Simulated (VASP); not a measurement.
# Work function of Ca(111) from a thin slab, with the Fermi level taken from the bulk crystal

## What is wanted

Calcium is used as an electron-injecting contact because it gives up electrons easily. An estimate of the barrier at such a contact starts from the work function Φ, the energy needed to take an electron from the Fermi level to the vacuum just outside the surface. The number wanted here is that of the clean (111) face of a thick crystal.

A slab calculation supplies a vacuum level and a Fermi level on one scale, but the Fermi level is that of a film whose outer atomic planes are only 18.85 Å apart. Electrons confined in such a film occupy subbands, and its Fermi level swings with thickness as subbands cross it. A separate bulk calculation has no such confinement, but it has no vacuum either. The task is to put the bulk Fermi level on the slab's energy scale.

## The model

A periodic calculation fixes the electrostatic potential only up to a constant, and the constant differs between the bulk cell and the slab cell. Deep inside a sufficiently thick slab the charge density is that of the bulk. There the two potentials have the same shape and differ by the constant alone, which can be read at any local marker. The marker used here is the potential at an atomic core:

δ = C_s,Ca − C_b,Ca

The bulk Fermi level on the slab's zero, and the work function, are then

E_b′ = E_b + δ

Φ = V_vac − E_b′

Written out, this is

Φ = (V_vac − C_s,Ca) − (E_b − C_b,Ca)

The second bracket belongs to the bulk alone. The first is the climb from the slab's interior to the vacuum, and it contains the surface dipole. The bulk reference therefore removes the film's error from the Fermi level, but the climb is still that of the film. This is why the method usually settles at smaller thickness than the direct reading, provided that both the middle of the slab and the surface dipole have settled.

| quantity | symbol | value | unit | origin |
| --- | --- | --- | --- | --- |
| Fermi level of the bulk crystal, on that run's own zero | E_b | 2.292 | eV | computed [1] |
| vacuum level above the upper face, on the slab's zero | V_vac | 3.550 | eV | computed [1] |
| Fermi level of the slab | E_s | 0.5522 | eV | computed [1] |
| distance between the slab's outer atomic planes | t | 18.85 | Å | computed [1] |
| electrostatic potential at the core of Ca in the bulk | C(b,Ca) | −49.3540 | eV | computed [1] |
| the same at the Ca atom nearest the middle of the slab | C(s,Ca) | −51.1150 | eV | computed [1] |
| core potential at the outermost atom, Ca | C(s,out) | −51.5482 | eV | computed [1] |
| core potential at the Ca atom of the next layer outwards | C(s,next) | −51.1188 | eV | computed [1] |

[1] Computed: VASP 6.6.1, plane waves and PAW, Kohn-Sham DFT, PBEsol.

## The working

First, the middle of the slab has to be flat enough to serve as a reference. The core potential one layer further out differs from that of the middle layer by

ΔC = C_s,next − C_s,Ca = −51.1188 − (−51.1150) = −0.0038 eV

The interior has settled to a few thousandths of an eV. This shows that neighbouring layers are alike. It would not reveal a strain common to the whole slab, so the lattice spacing has to be checked separately. Here the in-plane spacing of the slab is that of the relaxed bulk crystal.

The choice of atom matters. At the outermost atom the core potential differs from the middle by

C_s,out − C_s,Ca = −51.5482 − (−51.1150) = −0.4332 eV

and using that atom as the marker would raise the work function by the same amount.

The shift between the two zeros, read at the middle atom, is

δ = −51.1150 − (−49.3540) = −1.761 eV

With only one element present there is nothing to average. The bulk Fermi level on the slab's scale becomes

E_b′ = 2.292 + (−1.761) = 0.531 eV

and the work function is

Φ = 3.550 − 0.531 = 3.019 eV

The direct reading, with the slab's own Fermi level, gives

Φ_dir = V_vac − E_s = 3.550 − 0.5522 = 2.998 eV

| quantity | model | reference value | unit | model less reference |
| --- | --- | --- | --- | --- |
| work function by the bulk reference; reference: the slab's own Fermi level | 3.019 | 2.998 (a) | eV | +0.021 |

(a) Full calculation, as in [1].

## What the comparison says

The two routes share the same vacuum level, so their difference is simply that of the two Fermi levels:

E_s − E_b′ = 0.5522 − 0.531 = 0.021 eV

The bulk run used a 12×12×12 k mesh and the slab run a 9×9×1 mesh, and such a change of sampling matters at a few hundredths of an eV in a metal. The two routes therefore agree, and the remainder can't be read as the size of a confinement effect.

The agreement tests the placing of the Fermi level and nothing else. An error in the vacuum level or the surface dipole would move both results together, as would much of the error of the PBEsol functional.

## The answer and its doubt

The computed work function of clean Ca(111) is 3.02 eV by the bulk reference. Every input enters with a slope of plus or minus one, so an error of 0.01 eV in any of them moves Φ by 0.01 eV. The core potentials are large numbers whose difference is small, and they must be obtained in the same way in both runs. Here the plane-wave cutoffs also differ, 420 eV for the bulk and 320 eV for the slab, which may add a little to the doubt in δ.

The numerical doubt is thus a few hundredths of an eV. That of the functional is larger, roughly one or two tenths for work functions of simple metals. For a barrier estimate, 3.0 eV is as much as the calculation supports.

An evaporated contact is a further step away. It is usually polycrystalline, exposes other faces, and calcium reacts readily with oxygen and water. The surface dipole, and with it the work function, changes in each case.

## What would do better

The cheapest improvement is to repeat the bulk run with the slab's cutoff, in a cell oriented like the slab and with matching in-plane k points. Two or three thicker slabs would then show whether the direct value swings about the bulk-referenced one and whether the surface dipole has settled. The error of the functional needs an outside test: photoemission from a clean (111) single crystal in ultra-high vacuum.

## A neighbouring quantity

The same alignment gives the barrier between calcium and a semiconductor. One core marker deep in each material carries the calcium Fermi level and the semiconductor's band edges onto the common scale of an interface calculation. Comparing that barrier with the one expected from the two separate surfaces would test how much the charge rearranges when they touch, which the work function alone can't tell.

Wall times in the study that this comes from, which may hold more runs than are used here (VASP, PBEsol, Ca), all on 4 MPI ranks of AMD EPYC 7R43 (Zen 3), shared host:

| run | atoms | k-mesh | cutoff | wall time |
| --- | --- | --- | --- | --- |
| cell relaxation | 1 | 12×12×12 | 420 eV | 37 s |
| relaxation of atoms | 7 | 9×9×1 | 320 eV | 91 s |
| SCF | 7 | 9×9×1 | 320 eV | 50 s |
